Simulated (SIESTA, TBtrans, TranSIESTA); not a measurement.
# Transport through W chain with an S atom bridging one bond (relaxed at zero bias, lead layers held), part 2 of 3

Wanted: T(E) and the current-voltage curve of W chain with an S atom bridging one bond (relaxed at zero bias, lead layers held). The current runs along the third cell vector; the first and last atoms are layers of the leads.

SIESTA 5.4.2, TranSIESTA 5.4.2 and TBtrans 5.4.2; PBEsol, numerical atomic orbitals (DZP), PseudoDojo norm-conserving files converted to PSML; Green functions with half-infinite leads (the session's first sound run).

So far, transmission at the Fermi level: step 5 (transmission at zero bias, case first run) 4.17. Also open channels of the lead: step 5 6.00.

## (7) Transmission and current under bias, case first run, bias 0.25 V

This step: PBEsol, numerical atomic orbitals (DZP), PseudoDojo norm-conserving files converted to PSML; open system by non-equilibrium Green functions (TBtrans 5.4.2).

The transmission is formed anew from the Hamiltonian under bias, and the current is its integral weighted by the difference of the leads' Fermi functions.

TBT.fdf reads:

```
TS.Voltage 0.25 eV
%block TBT.k
  1 0 0 0.0
  0 1 0 0.0
  0 0 1 0.0
%endblock TBT.k
%block TBT.Contour.line
  from -2.0125 eV to 2.0125 eV
  delta 0.025 eV
  method mid-rule
%endblock TBT.Contour.line
TBT.T.Bulk true
TBT.DOS.Gf true
TBT.T.Eig 3
TBT.Elecs.Eta 0.0001 eV
TBT.DOS.A true
TBT.Current.Orb true
%include DEV.fdf
```

On the command line:

```bash
$ OMP_NUM_THREADS=1 mpirun -n 4 tbtrans TBT.fdf > main.tbt0.25.out
```

The job ended after 2.7 s (4 MPI ranks of Arm Neoverse V2, shared host; peak memory 0.18 GiB).

Numbers from this step:

| Quantity | Value |
| --- | --- |
| transmission at the Fermi level | 4.167 |
| current | 8.06e-5 A, both spins |

One spin; bias 0.25 V. Transmission against energy, zero at the mean Fermi level:

energy (eV), transmission and a bar from the least value:
```
   -2.000       2.66 ##############
   -1.900       2.71 ###############
   -1.800       2.76 ###############
   -1.700       2.79 ################
   -1.600       2.83 ################
   -1.500       2.85 ################
   -1.400       2.87 ################
   -1.300       2.89 #################
   -1.200       2.90 #################
   -1.100       2.92 #################
   -1.000       2.97 #################
   -0.900       3.28 #####################
   -0.800       3.72 #########################
   -0.700       3.77 ##########################
   -0.600       3.81 ##########################
   -0.500       4.05 #############################
   -0.400       4.11 #############################
   -0.300       4.15 ##############################
   -0.200       4.17 ##############################
   -0.100       4.17 ##############################
    0.000       4.17 ##############################
    0.100       4.15 ##############################
    0.200       4.12 #############################
    0.300       4.09 #############################
    0.400       4.04 #############################
    0.500       3.99 ############################
    0.600       3.94 ############################
    0.700       3.88 ###########################
    0.800       3.82 ##########################
    0.900       3.75 ##########################
    1.000       3.67 #########################
    1.100       3.58 ########################
    1.200       3.47 #######################
    1.300       3.34 #####################
    1.400       3.17 ####################
    1.500       2.96 #################
    1.600       2.70 ###############
    1.700       2.15 #########
    1.800       1.83 ######
    1.900       1.56 ###
    2.000       1.30
```

The current is 80.6 μA for both spins, so I/V is 4.16 G0. TBtrans prints one spin, half of that. By hand: Landauer's sum over the window from -0.125 to 0.125 eV: T at five even points is 4.17, 4.17, 4.17, 4.16, 4.14, Simpson's rule gives a mean of 4.16, and I ≈ 77.48 µS × 4.16 × 0.25 V = 80.7 μA, with sharp Fermi edges.

## (8) The open system under bias, case first run, bias 0.5 V

This step: PBEsol, numerical atomic orbitals (DZP), PseudoDojo norm-conserving files converted to PSML; open system by non-equilibrium Green functions (TranSIESTA 5.4.2).

The bias moves on to 0.5 V from the last converged density.

DEV.fdf reads:

```
SystemLabel DEV
NumberOfAtoms 13
NumberOfSpecies 2
%block ChemicalSpeciesLabel
  1 74 W
  2 16 S
%endblock ChemicalSpeciesLabel
LatticeConstant 1.0 Ang
%block LatticeVectors
  9.000000 0.000000 0.000000
  0.000000 9.000000 0.000000
  0.000000 0.000000 27.200000
%endblock LatticeVectors
AtomicCoordinatesFormat Ang
%block AtomicCoordinatesAndAtomicSpecies
  4.500000 4.500000 1.125000 1
  4.500000 4.500000 3.375000 1
  4.500000 4.500000 5.625000 1
  4.500000 4.500000 7.875000 1
  4.422304 4.500000 10.138514 1
  4.454104 4.500000 12.398381 1
  6.400418 4.500000 13.600055 2
  4.454080 4.500000 14.800902 1
  4.422296 4.500000 17.061352 1
  4.500000 4.500000 19.325000 1
  4.500000 4.500000 21.575000 1
  4.500000 4.500000 23.825000 1
  4.500000 4.500000 26.075000 1
%endblock AtomicCoordinatesAndAtomicSpecies
XC.Functional GGA
XC.Authors PBEsol
PAO.BasisSize DZP
PAO.EnergyShift 0.01 Ry
PAO.SplitNorm 0.15
Mesh.Cutoff 300 Ry
ElectronicTemperature 300 K
Spin non-polarized
MaxSCFIterations 120
SCF.MustConverge true
SCF.DM.Tolerance 0.002
SCF.H.Tolerance 0.03 eV
TS.SCF.DM.Tolerance 0.0001
TS.SCF.H.Tolerance 3.675e-04 Ry
SCF.Mixer.Method Pulay
SCF.Mixer.Weight 0.1
SCF.Mixer.History 4
WriteMullikenPop 1
%block kgrid.MonkhorstPack
  1 0 0 0.0
  0 1 0 0.0
  0 0 6 0.0
%endblock kgrid.MonkhorstPack
%block TS.Elecs
  Left
  Right
%endblock TS.Elecs
%block TS.Elec.Left
  HS ELEC.TSHS
  DM-init bulk
  chemical-potential Left
  semi-inf-direction -A3
  electrode-position 1
  bulk true
  Eta 0.0001 eV
  Out-of-core true
  tbt.Out-of-core false
%endblock TS.Elec.Left
%block TS.Elec.Right
  HS ELEC.TSHS
  DM-init bulk
  chemical-potential Right
  semi-inf-direction +A3
  electrode-position end -1
  bulk true
  Eta 0.0001 eV
  Out-of-core true
  tbt.Out-of-core false
%endblock TS.Elec.Right
%block TS.ChemPots
  Left
  Right
%endblock TS.ChemPots
%block TS.ChemPot.Left
  mu V/2
  contour.eq
    begin
      C-Left
      T-Left
    end
%endblock TS.ChemPot.Left
%block TS.Contour.C-Left
  part circle
  from -100.0 eV + V/2 to -10 kT + V/2
  points 40
  method g-legendre
%endblock TS.Contour.C-Left
%block TS.Contour.T-Left
  part tail
  from prev to inf
  points 10
  method g-fermi
%endblock TS.Contour.T-Left
%block TS.ChemPot.Right
  mu -V/2
  contour.eq
    begin
      C-Right
      T-Right
    end
%endblock TS.ChemPot.Right
%block TS.Contour.C-Right
  part circle
  from -100.0 eV - V/2 to -10 kT - V/2
  points 40
  method g-legendre
%endblock TS.Contour.C-Right
%block TS.Contour.T-Right
  part tail
  from prev to inf
  points 10
  method g-fermi
%endblock TS.Contour.T-Right
TS.Elecs.Neglect.Principal true
TS.Contours.Eq.Pole 2.5 eV
%block TS.Contours.nEq
  neq
%endblock TS.Contours.nEq
%block TS.Contour.nEq.neq
  part line
  from -|V|/2 - 5 kT to |V|/2 + 5 kT
  delta 0.02 eV
  method mid-rule
%endblock TS.Contour.nEq.neq
SaveElectrostaticPotential true
DM.UseSaveDM true
SolutionMethod transiesta
TS.Voltage 0.5 eV
TS.SCF.dQ.Converge false
TS.Contours.nEq.Eta 0.005 eV
```

On the command line:

```bash
$ OMP_NUM_THREADS=1 mpirun -n 4 siesta DEV.fdf > main.scf0.5.out
```

It took 17 s on 4 MPI ranks; peak memory 1 GiB.

Electrostatic, mean over the points within 1.5 Å of the atoms' projections. Potential energy less that at 0 V, bias 0.5 V against z:

| z (Å) | potential energy less that at 0 V, bias 0.5 V (eV) |
| --- | --- |
| 0 | 0.250 |
| 1 | 0.243 |
| 2 | 0.235 |
| 3 | 0.228 |
| 4 | 0.222 |
| 5 | 0.217 |
| 6 | 0.216 |
| 7 | 0.222 |
| 8 | 0.226 |
| 9 | 0.209 |
| 10 | 0.142 |
| 11 | 0.0815 |
| 12 | 0.0766 |
| 13 | 0.0142 |
| 14 | 0.00339 |
| 15 | -0.0649 |
| 16 | -0.0812 |
| 17 | -0.149 |
| 18 | -0.211 |
| 19 | -0.236 |
| 20 | -0.230 |
| 21 | -0.220 |
| 22 | -0.220 |
| 23 | -0.224 |
| 24 | -0.229 |
| 25 | -0.236 |
| 26 | -0.243 |
| 27 | -0.250 |

The open region is not held to a fixed charge; it ends 0.013 electron under neutrality, which is small. Over a third of the bias falls in the electrode layers or within 2 Å of them; a longer scattering region was not tried.

## (9) Transmission and current under bias, case first run, bias 0.5 V

This step: PBEsol, numerical atomic orbitals (DZP), PseudoDojo norm-conserving files converted to PSML; open system by non-equilibrium Green functions (TBtrans 5.4.2).

TBT.fdf, as its differences from that of step 7:

```diff
@@ -1,2 +1,2 @@
-TS.Voltage 0.25 eV
+TS.Voltage 0.5 eV
 %block TBT.k
```

On the command line:

```bash
$ OMP_NUM_THREADS=1 mpirun -n 4 tbtrans TBT.fdf > main.tbt0.5.out
```

It took 2.7 s on 4 MPI ranks; peak memory 0.19 GiB.

One spin; bias 0.5 V. Transmission against energy, zero at the mean Fermi level:

```
energy (eV)  transmission
     -2.000          2.66
     -1.900          2.71
     -1.800          2.75
     -1.700          2.79
     -1.600          2.82
     -1.500          2.85
     -1.400          2.87
     -1.300          2.89
     -1.200          2.90
     -1.100          2.92
     -1.000          3.00
     -0.900          3.40
     -0.800          3.59
     -0.700          3.71
     -0.600          3.78
     -0.500          3.82
     -0.400          4.12
     -0.300          4.16
     -0.200          4.17
     -0.175          4.17
     -0.100          4.17
      0.000          4.16
      0.100          4.14
      0.200          4.11
      0.300          4.08
      0.400          4.04
      0.500          3.99
      0.600          3.94
      0.700          3.89
      0.800          3.83
      0.900          3.77
      1.000          3.69
      1.100          3.60
      1.200          3.49
      1.300          3.35
      1.400          3.17
      1.500          2.91
      1.600          2.31
      1.700          2.03
      1.800          1.78
      1.900          1.51
      2.000          1.08
```

The current is 161 μA for both spins, so I/V is 4.15 G0. TBtrans prints one spin, half of that. By hand: Landauer's sum over the window from -0.25 to 0.25 eV: T at five even points is 4.17, 4.17, 4.16, 4.13, 4.09, Simpson's rule gives a mean of 4.15, and I ≈ 77.48 µS × 4.15 × 0.5 V = 161 μA, with sharp Fermi edges.

## (10) Self-consistent junction under bias, case first run, bias 0.75 V

This step: PBEsol, numerical atomic orbitals (DZP), PseudoDojo norm-conserving files converted to PSML; open system by non-equilibrium Green functions (TranSIESTA 5.4.2).

The bias moves on to 0.75 V from the last converged density.

DEV.fdf, as its differences from that of step 8:

```diff
@@ -136,3 +136,3 @@
 SolutionMethod transiesta
-TS.Voltage 0.5 eV
+TS.Voltage 0.75 eV
 TS.SCF.dQ.Converge false
```

On the command line:

```bash
$ OMP_NUM_THREADS=1 mpirun -n 4 siesta DEV.fdf > main.scf0.75.out
```

It took 19 s on 4 MPI ranks; peak memory 1 GiB.

Electrostatic, mean over the points within 1.5 Å of the atoms' projections. Potential energy less that at 0 V, bias 0.75 V against z:

```
z (Å)  potential energy less that at 0 V, bias 0.75 V (eV)
    0                                                0.375
    1                                                0.363
    2                                                0.352
    3                                                0.340
    4                                                0.329
    5                                                0.321
    6                                                0.317
    7                                                0.326
    8                                                0.326
    9                                                0.294
   10                                                0.158
   11                                                0.102
   12                                                0.101
   13                                               0.0171
   14                                              0.00221
   15                                               -0.100
   16                                               -0.127
   17                                               -0.227
   18                                               -0.320
   19                                               -0.356
   20                                               -0.345
   21                                               -0.330
   22                                               -0.329
   23                                               -0.334
   24                                               -0.343
   25                                               -0.353
   26                                               -0.364
   27                                               -0.375
```

The open region is not held to a fixed charge; it ends 0.015 electron under neutrality, which is small. Over a third of the bias falls in the electrode layers or within 2 Å of them; a longer scattering region was not tried.

## (11) Transmission and current under bias, case first run, bias 0.75 V

This step: PBEsol, numerical atomic orbitals (DZP), PseudoDojo norm-conserving files converted to PSML; open system by non-equilibrium Green functions (TBtrans 5.4.2).

TBT.fdf, as its differences from that of step 9:

```diff
@@ -1,2 +1,2 @@
-TS.Voltage 0.5 eV
+TS.Voltage 0.75 eV
 %block TBT.k
```

On the command line:

```bash
$ OMP_NUM_THREADS=1 mpirun -n 4 tbtrans TBT.fdf > main.tbt0.75.out
```

Run time: 2.7 s. Hardware: 4 MPI ranks; peak memory 0.19 GiB.

One spin; bias 0.75 V. Transmission against energy, zero at the mean Fermi level:

```csv
energy (eV),transmission
-2.000,2.60
-1.900,2.69
-1.800,2.74
-1.700,2.78
-1.600,2.81
-1.500,2.84
-1.400,2.86
-1.300,2.88
-1.200,2.90
-1.100,2.93
-1.000,3.14
-0.900,3.34
-0.800,3.53
-0.700,3.66
-0.600,3.74
-0.500,3.79
-0.400,3.82
-0.300,4.20
-0.200,4.17
-0.100,4.14
0.000,4.12
0.100,4.09
0.200,4.07
0.300,4.05
0.400,4.02
0.500,3.99
0.600,3.96
0.700,3.91
0.800,3.86
0.900,3.80
1.000,3.72
1.100,3.62
1.200,3.50
1.300,3.34
1.400,3.08
1.500,2.45
1.600,2.17
1.700,1.90
1.800,1.57
1.900,1.12
2.000,0.996
```

The current is 238 μA for both spins, so I/V is 4.10 G0. TBtrans prints one spin, half of that. By hand: Landauer's sum over the window from -0.375 to 0.375 eV: T at five even points is 3.82, 4.16, 4.12, 4.08, 4.03, Simpson's rule gives a mean of 4.09, and I ≈ 77.48 µS × 4.09 × 0.75 V = 237 μA, with sharp Fermi edges.

## (12) Transmission and current under bias, case first run, bias 1 V

The self-consistent run for this step, of the same form as before, is left out; it ended after 20 cycles with 0.024 electron out of balance.

TBT.fdf, as its differences from that of step 11:

```diff
@@ -1,2 +1,2 @@
-TS.Voltage 0.75 eV
+TS.Voltage 1.0 eV
 %block TBT.k
```

On the command line:

```bash
$ OMP_NUM_THREADS=1 mpirun -n 4 tbtrans TBT.fdf > main.tbt1.out
```

Wall time 2.8 s (4 MPI ranks); peak memory 0.19 GiB.

One spin; bias 1 V. Table of transmission by energy, zero at the mean Fermi level:

| energy (eV) | transmission |
| --- | --- |
| -2.000 | 2.13 |
| -1.900 | 2.40 |
| -1.800 | 2.63 |
| -1.700 | 2.71 |
| -1.600 | 2.77 |
| -1.500 | 2.81 |
| -1.400 | 2.84 |
| -1.300 | 2.86 |
| -1.200 | 2.93 |
| -1.100 | 3.07 |
| -1.000 | 3.27 |
| -0.900 | 3.48 |
| -0.800 | 3.63 |
| -0.700 | 3.72 |
| -0.600 | 3.77 |
| -0.500 | 3.80 |
| -0.450 | 3.81 |
| -0.400 | 3.78 |
| -0.300 | 3.36 |
| -0.200 | 3.63 |
| -0.100 | 3.87 |
| 0.000 | 3.92 |
| 0.100 | 3.95 |
| 0.200 | 3.97 |
| 0.300 | 3.98 |
| 0.400 | 3.99 |
| 0.450 | 3.99 |
| 0.500 | 3.99 |
| 0.600 | 3.97 |
| 0.700 | 3.94 |
| 0.800 | 3.87 |
| 0.900 | 3.78 |
| 1.000 | 3.66 |
| 1.100 | 3.52 |
| 1.200 | 3.35 |
| 1.300 | 3.05 |
| 1.400 | 2.42 |
| 1.500 | 2.11 |
| 1.600 | 1.82 |
| 1.700 | 1.45 |
| 1.800 | 1.09 |
| 1.900 | 0.994 |
| 2.000 | 0.994 |

The current is 296 μA for both spins, so I/V is 3.82 G0. TBtrans prints one spin, half of that. By hand: Landauer's sum over the window from -0.5 to 0.5 eV: T at five even points is 3.80, 3.30, 3.92, 3.97, 3.99, Simpson's rule gives a mean of 3.73, and I ≈ 77.48 µS × 3.73 × 1 V = 289 μA, with sharp Fermi edges.

## (13) Transmission and current under bias, case first run, bias 1.25 V

The self-consistent run for this step, of the same form as before, is left out; it ended after 20 cycles with 0.030 electron out of balance.

TBT.fdf, as its differences from that of step 12:

```diff
@@ -1,2 +1,2 @@
-TS.Voltage 1.0 eV
+TS.Voltage 1.25 eV
 %block TBT.k
```

On the command line:

```bash
$ OMP_NUM_THREADS=1 mpirun -n 4 tbtrans TBT.fdf > main.tbt1.25.out
```

The job ended after 2.7 s (4 MPI ranks; peak memory 0.19 GiB).

One spin; bias 1.25 V. Transmission against energy, zero at the mean Fermi level:

```
energy (eV)  transmission
     -2.000          2.13
     -1.900          2.03
     -1.800          1.79
     -1.700          2.59
     -1.600          2.70
     -1.500          2.77
     -1.400          2.81
     -1.300          2.87
     -1.200          2.97
     -1.100          3.11
     -1.000          3.31
     -0.900          3.50
     -0.800          3.63
     -0.700          3.71
     -0.600          3.76
     -0.500          3.78
     -0.475          3.79
     -0.400          3.73
     -0.300          3.33
     -0.200          3.18
     -0.100          2.96
      0.000          3.71
      0.100          3.82
      0.200          3.88
      0.300          3.93
      0.400          3.96
      0.500          3.97
      0.550          3.98
      0.600          3.97
      0.700          3.94
      0.800          3.86
      0.900          3.74
      1.000          3.60
      1.100          3.44
      1.200          2.85
      1.300          2.51
      1.400          2.20
      1.500          1.87
      1.600          1.33
      1.700          1.08
      1.800         0.993
      1.900         0.993
      2.000         0.992
```

The current is 358 μA for both spins, so I/V is 3.70 G0. TBtrans prints one spin, half of that.

## (14) Transmission and current under bias, case first run, bias 1.5 V

The self-consistent run for this step, of the same form as before, is left out; it ended after 17 cycles with 0.035 electron out of balance.

TBT.fdf, as its differences from that of step 13:

```diff
@@ -1,2 +1,2 @@
-TS.Voltage 1.25 eV
+TS.Voltage 1.5 eV
 %block TBT.k
```

On the command line:

```bash
$ OMP_NUM_THREADS=1 mpirun -n 4 tbtrans TBT.fdf > main.tbt1.5.out
```

Wall time 2.7 s (4 MPI ranks); peak memory 0.2 GiB.

One spin; bias 1.5 V. The transmission by energy, zero at the mean Fermi level:

| energy (eV) | transmission |
| --- | --- |
| -2.000 | 2.13 |
| -1.900 | 2.09 |
| -1.800 | 1.97 |
| -1.700 | 1.80 |
| -1.600 | 2.55 |
| -1.500 | 2.70 |
| -1.400 | 2.79 |
| -1.300 | 2.86 |
| -1.200 | 2.96 |
| -1.100 | 3.11 |
| -1.000 | 3.30 |
| -0.900 | 3.47 |
| -0.800 | 3.59 |
| -0.700 | 3.66 |
| -0.600 | 3.71 |
| -0.500 | 3.75 |
| -0.450 | 3.76 |
| -0.400 | 3.74 |
| -0.300 | 3.29 |
| -0.200 | 3.24 |
| -0.100 | 2.96 |
| 0.000 | 2.99 |
| 0.100 | 3.63 |
| 0.200 | 3.78 |
| 0.300 | 3.86 |
| 0.400 | 3.91 |
| 0.500 | 3.95 |
| 0.600 | 3.96 |
| 0.700 | 3.94 |
| 0.800 | 3.86 |
| 0.900 | 3.73 |
| 1.000 | 3.58 |
| 1.100 | 2.94 |
| 1.200 | 2.67 |
| 1.300 | 2.38 |
| 1.400 | 2.03 |
| 1.500 | 1.33 |
| 1.600 | 1.07 |
| 1.700 | 0.991 |
| 1.800 | 0.991 |
| 1.900 | 0.991 |
| 2.000 | 0.990 |

The current is 422 μA for both spins, so I/V is 3.63 G0. TBtrans prints one spin, half of that. By hand: Landauer's sum over the window from -0.75 to 0.75 eV: T at five even points is 3.63, 3.68, 2.99, 3.90, 3.91, Simpson's rule gives a mean of 3.65, and I ≈ 77.48 µS × 3.65 × 1.5 V = 425 μA, with sharp Fermi edges.

## (15) Current against voltage, case first run

This step: PBEsol, numerical atomic orbitals (DZP), PseudoDojo norm-conserving files converted to PSML; open system by non-equilibrium Green functions (SIESTA post-processed).

The currents of all voltages are gathered, beside the estimate that a fixed zero-bias T(E) would give.

Current through one cell, both spins against bias:

```csv
bias (V),self-consistent (μA),from the zero-bias transmission (μA)
0.000,0,0
0.250,80.6,80.7
0.500,161,161
0.750,238,241
1.000,296,319
1.250,358,396
1.500,422,471
```

## (16) The open system under bias, case bias reversed, bias -0.25 V

This step: PBEsol, numerical atomic orbitals (DZP), PseudoDojo norm-conserving files converted to PSML; open system by non-equilibrium Green functions (TranSIESTA 5.4.2).

The bias is reversed, starting again from a zero-bias density: -0.25 V.

DEV.fdf, as its differences from that of step 10:

```diff
@@ -136,3 +136,3 @@
 SolutionMethod transiesta
-TS.Voltage 0.75 eV
+TS.Voltage -0.25 eV
 TS.SCF.dQ.Converge false
```

On the command line:

```bash
$ OMP_NUM_THREADS=1 mpirun -n 4 siesta DEV.fdf > reverse.scf-0.25.out
```

Wall time 20 s (4 MPI ranks); peak memory 1 GiB.

Electrostatic, mean over the points within 1.5 Å of the atoms' projections. The potential energy less that at 0 V, bias -0.25 V by z:

| z (Å) | potential energy less that at 0 V, bias -0.25 V (eV) |
| --- | --- |
| 0 | -0.125 |
| 1 | -0.121 |
| 2 | -0.118 |
| 3 | -0.114 |
| 4 | -0.111 |
| 5 | -0.109 |
| 6 | -0.109 |
| 7 | -0.113 |
| 8 | -0.116 |
| 9 | -0.110 |
| 10 | -0.0791 |
| 11 | -0.0423 |
| 12 | -0.0352 |
| 13 | -0.00439 |
| 14 | -2.8e-4 |
| 15 | 0.0374 |
| 16 | 0.0393 |
| 17 | 0.0694 |
| 18 | 0.0997 |
| 19 | 0.115 |
| 20 | 0.114 |
| 21 | 0.109 |
| 22 | 0.109 |
| 23 | 0.111 |
| 24 | 0.114 |
| 25 | 0.118 |
| 26 | 0.121 |
| 27 | 0.125 |

The open region is not held to a fixed charge; it ends 0.013 electron under neutrality, which is small. Over a third of the bias falls in the electrode layers or within 2 Å of them; a longer scattering region was not tried.

(Continued in part 3 of 3.)

[Logs are printed without paths, hosts, clocks, repeated set-up lines and the standing remarks that a program may print on its own settings, such as how far it seeks lower states.]

[Hosts, paths, dates, database ids (printed as entryN), source tags and the programs' standing remarks are cut or masked in the printed files.]
